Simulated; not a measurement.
Records of electronic-structure calculations.

BiCl (built on the sites of a database entry of InCl): the cell at rest. It takes space group Cmcm (No. 63, orthorhombic). Conventional cell: a = 5.005 Å, b = 12.866 Å, c = 3.512 Å, α = 90.00°, β = 90.00°, γ = 90.00°. Nearest to Bi lie 4 Cl at 3.08 Å and 2 Bi at 3.13 Å. Cl has 4 Bi at 3.08 Å nearest. Farther neighbours and most contacts between anions are not listed. The calculation used DFT PBE+D3(BJ), scalar-relativistic, plane waves, PAW, with cutoff 420 eV, 12×12×12 k-mesh, Methfessel-Paxton occupations, smearing width 0.2 eV in one of its runs. The space group after relaxation (within 0.01 Å) is Cmcm and the lattice constant a is 5.005 Å. The lattice constant b is 12.866 Å and the lattice constant c is 3.512 Å. The volume per atom is 28.3 Å³. It took 4 runs, 2.1 min in all on 4 threads of Intel Xeon Platinum 8223CL at 3.00GHz (Skylake/Cascade Lake), shared host (the runs of this entry). The largest force component left is 0.076 meV/Å and the pressure is 0.000 GPa, within the tolerances set. The cell now holds 28.27 Å³/atom. The relaxation keeps the symmetry of its start, so it says nothing on stability against lower symmetry. The structure was built from a prototype and need not be the compound's stable phase. Spin-orbit coupling is left out, which can matter for the heavy elements here. The starting cell was built on a prototype and not taken from a measurement, so the phase need not exist.

[Hosts, paths, dates, database ids (printed as entryN), source tags and the programs' standing remarks are cut or masked in the printed files.]
